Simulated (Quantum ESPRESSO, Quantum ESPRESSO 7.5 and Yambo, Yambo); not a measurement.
# CF (chair-type functionalised monolayer): Bethe-Salpeter spectra with Yambo

Aim: follow the lowest exciton of CF (chair-type functionalised monolayer) as the mesh is refined.

Program: Quantum ESPRESSO 7.5 and Yambo 5.3.0. Level of theory: PBE and many-body steps on it, plane waves. Results are calculated unless marked as measured.

## Step 1: The structure

The cell holds 4 atoms: 2 C and 2 F. Cell: a = 2.607 Å, b = 2.607 Å, c = 15.000 Å, α = 90.0°, β = 90.0°, γ = 120.0°. Vacuum lies along c.

The structure was relaxed with PBE. The runs that relaxed it are not among those shown.

## Step 2: Empty states on the mesh, 9×9×1 mesh, 36 bands

This step: Quantum ESPRESSO 7.5; DFT, PBE, plane waves, norm-conserving pseudopotentials.

The sums over transitions need many empty states on a uniform mesh; this step solves for them.

pw.in

```
&control
  calculation = 'nscf'
  prefix = 'x'
  outdir = 'o'
  pseudo_dir = 'pseudo'
/
&system
  ibrav = 0
  nat = 4
  ntyp = 2
  ecutwfc = 74.0
  nbnd = 36
  force_symmorphic = .true.
/
&electrons
  conv_thr = 1e-9
  electron_maxstep = 80
  diago_full_acc = .true.
  diago_thr_init = 5e-6
/
ATOMIC_SPECIES
  C 12.011 C.upf
  F 18.998 F.upf
CELL_PARAMETERS angstrom
  2.6065076757 0.0000000001 0.0000000000
  -1.3032538379 2.2573018622 0.0000000000
  0.0000000000 0.0000000000 15.0000000000
ATOMIC_POSITIONS crystal
  C 0.3333333333 0.6666666667 0.5163894694
  C 0.6666666667 0.3333333333 0.4836105306
  F 0.3333333333 0.6666666667 0.6078480393
  F 0.6666666667 0.3333333333 0.3921519607
K_POINTS automatic
  9 9 1 0 0 0
```

Launch:

```console
> OMP_NUM_THREADS=1 mpirun -n 8 pw.x -nk 4 -in pw.in > pw.out
```

The log of the run:

```text
Program PWSCF v.7.5 starts

     This program is part of the open-source Quantum ESPRESSO suite
     for quantum simulation of materials; please cite
         "P. Giannozzi et al., J. Phys.:Condens. Matter 21 395502 (2009);
         "P. Giannozzi et al., J. Phys.:Condens. Matter 29 465901 (2017);
         "P. Giannozzi et al., J. Chem. Phys. 152 154105 (2020);
     in publications or presentations arising from this work. More details at

     Atomic positions and unit cell read from directory:
     o/x.save/

     Message from routine setup:
[...]
k =-0.0000 0.2566 0.0000 (  6400 PWs)   bands (ev):

[...]
7.2496   8.9450   9.5270   9.9536  11.3124  13.0966  13.7397  15.5101
    17.5079  18.9116  19.2585  20.6932  21.0858  22.2442  22.6112  23.2322
    24.5175  24.7810  25.8948  26.6692

          k =-0.0000 0.3849 0.0000 (  6394 PWs)   bands (ev):

     [... further k-points ...]

     highest occupied, lowest unoccupied level (ev):    -2.8997    0.2999

     XML data file, pseudopotentials, collected wavefunctions

=------------------------------------------------------------------------------=
   JOB DONE.
=------------------------------------------------------------------------------=
```

Elapsed: 3.5 s, on 8 MPI ranks of Intel Xeon 6975P-C (Granite Rapids), shared host; peak memory 0.49 GiB; 25 s of CPU time.

This step gave:

| Quantity | Value |
| --- | --- |
| gap | 3.200 eV |
| k of the valence top | 0, 0, 0 |
| k of the conduction bottom | 0, 0, 0 |
| least direct gap | 3.200 eV |
| k points computed | 12 |
| lowest point of the top converged band, above the valence top | 25.01 eV |

On this mesh the gap is 3.200 eV.

The density comes from a self-consistent run that is not shown.

## Step 3: Conversion and set-up

This step: Yambo 5.3.0; conversion and set-up on PBE, plane waves, norm-conserving pseudopotentials.

The states are converted to the many-body program's format and the q mesh is built.

Launch:

```console
> (cd o/x.save; p2y > p2y.log; mv SAVE ../..); yambo > setup.log
```

The log of the run:

```text
 Yambo, version 5.3.0

 [02] CORE Variables Setup
 =========================

  [02.01] Unit cells
  ==================

  Cell kind             :  HCP
  Atoms in the cell     :  C  F
  number of C  atoms    :  2
  number of F  atoms    :  2

  List of atomic masses
  Mass of C     :  12.01100
  Mass of F     :  18.99800

  List of atomic coordinates    : [cc]
  C1       : -0.30927E-09   2.8438       14.638      order 1
  C2       :   2.46279   1.42189  13.70837  order 2
  F1       : -0.30927E-09   2.8438       17.230      order 3
[...]
K/Q-points units:
 rlu = crystal or reduced units; cc = cartesian coordinates; iku = interal k-units

 Q [ 1]         [rlu]:  0.000000  0.000000  0.000000
 Q [ 2]         [rlu]:  0.18848E-16  0.11111       0.0000
 Q [ 3]         [rlu]:  0.37696E-16  0.22222       0.0000
[...]
Q [ 8]         [rlu]:  0.111111  0.333333  0.000000
 Q [ 9]         [rlu]:  0.111111  0.444444  0.000000
 Q [10]         [rlu]:  0.222222  0.222222  0.000000
 Q [11]         [rlu]:  0.222222  0.333333  0.000000
 Q [12]         [rlu]:  0.333333  0.333333  0.000000

  [03.01] X indexes
  =================

   [03.01.01] Sigma indexes
   ========================

 [06] Game Over & Game summary
```

Hardware: 1 MPI rank.

## Step 4: Screening and self-energy, 9×9×1 mesh, 36 bands, screening to 88.4 eV

Now the one-shot GW correction: screening in the RPA, then the self-energy of the levels asked for.

This step: G0W0 on PBE, plane waves, norm-conserving pseudopotentials.

gw1.in

```
HF_and_locXC
gw0
dyson
ppa
em1d
rim_cut
rim_w
RandQpts= 3000000
RandGvec= 100 RL
CUTGeo= "slab z"
RandGvecW= 9 RL
EXXRLvcs= 74 Ry
VXCRLvcs= 296 Ry
Chimod= "HARTREE"
% BndsRnXp
 1 | 36 |
%
NGsBlkXp= 6.5 Ry
% LongDrXp
 1 | 1 | 0 |
%
% GbndRnge
 1 | 36 |
%
DysSolver= "n"
ExtendOut
PPAPntXp= 27.21138 eV
% QPkrange
 1 | 1 | 10 | 13 |
%
```

Launch:

```console
> OMP_NUM_THREADS=2 mpirun -n 4 yambo -F gw1.in -J gw1 -C gw1 > gw1.log
```

The log of the run:

```text
 Yambo, version 5.3.0

 [02] CORE Variables Setup
 =========================

  [... cell, symmetries and grids as in the set-up ...]

  [02.05] Energies & Occupations
  ==============================

  [X] === General ===
  [X] Electronic Temperature                        :  0.000000  0.000000 [eV K]
  [X] Bosonic    Temperature                        :  0.000000  0.000000 [eV K]
  [X] Finite Temperature mode                       : no
  [X] El. density                                   :  0.24928E+24 [cm-3]
[...]
Sc bands terminator                              : no
  Sx RL components                                 :   6461

  QP @ state[ 1 ] K range                          :  1  1
  QP @ state[ 1 ] b range                          :  10  13
  GF energies kind                                 : Perdew, Burke & Ernzerhof(X)+Perdew, Burke & Ernzerhof(C)
  GF WF`s kind                                     : Perdew, Burke & Ernzerhof(X)+Perdew, Burke & Ernzerhof(C)
  Xs energies kind                                 : Perdew, Burke & Ernzerhof(X)+Perdew, Burke & Ernzerhof(C)
  Xs WF`s kind                                     : Perdew, Burke & Ernzerhof(X)+Perdew, Burke & Ernzerhof(C)

 [14] Game Over & Game summary
```

Hardware: 4 MPI ranks.

This step gave:

- G0W0 gap on the points computed: 6.913 eV
- starting gap on the mesh: 3.200 eV
- k of the valence top: 0, 0, 0
- k of the conduction bottom: 0, 0, 0
- least direct G0W0 gap on the computed points: 6.913 eV

The gap on the mesh goes from 3.20 eV to 6.91 eV, a correction of +3.71 eV.

The gap opens by 3.714 eV; the next steps shift the empty bands rigidly by 3.714 eV.

## Step 5: Empty states on the mesh, 9×9×1 mesh, 21 bands

This step: Quantum ESPRESSO 7.5; DFT, PBE, plane waves, norm-conserving pseudopotentials.

pw.in: that of step 2 with these lines changed.

```diff
@@ -11,3 +11,3 @@
   ecutwfc = 74.0
-  nbnd = 36
+  nbnd = 21
   force_symmorphic = .true.
```

Launch:

```console
> OMP_NUM_THREADS=1 mpirun -n 8 pw.x -nk 4 -in pw.in > pw.out
```

The log of the run:

```text
[banner, memory and clock lines left out]
Program PWSCF v.7.5 starts

     Atomic positions and unit cell read from directory:
     o/x.save/

     Message from routine setup:
     using ibrav=0 with symmetry is DISCOURAGED, use correct ibrav instead

     bravais-lattice index     =            0
     lattice parameter (alat)  =       4.9256  a.u.
     unit-cell volume          =     595.5751 (a.u.)^3
     number of atoms/cell      =            4
     number of atomic types    =            2
     number of electrons       =        22.00
[...]
-28.3301 -27.8605 -18.9664 -11.8635  -9.0958  -7.9375  -7.4143  -6.2000
    -6.0368  -3.6498  -3.1718   0.8891   4.5366   4.8210   5.2647   5.3245
     6.3060   7.9796   8.9779   9.7833  10.9218

          k =-0.0000 0.2566 0.0000 (  6400 PWs)   bands (ev):

   -28.0500 -27.6666 -18.4033 -11.6633  -9.8815  -9.1892  -8.0107  -6.6874
    -6.1668  -5.0077  -3.6722   1.7613   4.7806   5.8146   6.4768   7.0157
     7.2496   8.9450   9.5270   9.9536  11.3124

          k =-0.0000 0.3849 0.0000 (  6394 PWs)   bands (ev):

     [... further k-points ...]

     highest occupied, lowest unoccupied level (ev):    -2.8997    0.2999

     XML data file, pseudopotentials, collected wavefunctions
```

The job ended after 2.9 s (8 MPI ranks; peak memory 0.47 GiB).

Numbers from this step:

```
gap                                                           : 3.200 eV
k of the valence top                                          : 0, 0, 0
k of the conduction bottom                                    : 0, 0, 0
least direct gap                                              : 3.200 eV
k points computed                                             : 12
lowest point of the top converged band, above the valence top : 13.82 eV
```

On this mesh the gap is 3.200 eV.

## Step 6: Conversion and set-up

This step: Yambo 5.3.0; conversion and set-up on PBE, plane waves, norm-conserving pseudopotentials.

Launch:

```console
> (cd o/x.save; p2y > p2y.log; mv SAVE ../..); yambo > setup.log
```

The log of the run:

```text
 Yambo, version 5.3.0

 [02] CORE Variables Setup
 =========================

  [02.01] Unit cells
  ==================

  Cell kind             :  HCP
  Atoms in the cell     :  C  F
  number of C  atoms    :  2
  number of F  atoms    :  2

  List of atomic masses
  Mass of C     :  12.01100
  Mass of F     :  18.99800

  List of atomic coordinates    : [cc]
  C1       : -0.30927E-09   2.8438       14.638      order 1
  C2       :   2.46279   1.42189  13.70837  order 2
  F1       : -0.30927E-09   2.8438       17.230      order 3
[...]
K/Q-points units:
 rlu = crystal or reduced units; cc = cartesian coordinates; iku = interal k-units

 Q [ 1]         [rlu]:  0.000000  0.000000  0.000000
 Q [ 2]         [rlu]:  0.18848E-16  0.11111       0.0000
 Q [ 3]         [rlu]:  0.37696E-16  0.22222       0.0000
[...]
Q [ 8]         [rlu]:  0.111111  0.333333  0.000000
 Q [ 9]         [rlu]:  0.111111  0.444444  0.000000
 Q [10]         [rlu]:  0.222222  0.222222  0.000000
 Q [11]         [rlu]:  0.222222  0.333333  0.000000
 Q [12]         [rlu]:  0.333333  0.333333  0.000000

  [03.01] X indexes
  =================

   [03.01.01] Sigma indexes
   ========================

 [06] Game Over & Game summary
```

(Part 1 of 6 ends here.)

[Paths, hosts, dates, memory and timing lines, banners, echoed tables and standing remarks are left out of the program output.]

[Logs are printed without paths, hosts, clocks, repeated set-up lines and the standing remarks that a program may print on its own settings, such as how far it seeks lower states.]

[Runs of the session that timed out or met a known fault of the program may be left out.]

[Hosts, paths, dates, database ids (printed as entryN), source tags and the programs' standing remarks are cut or masked in the printed files.]
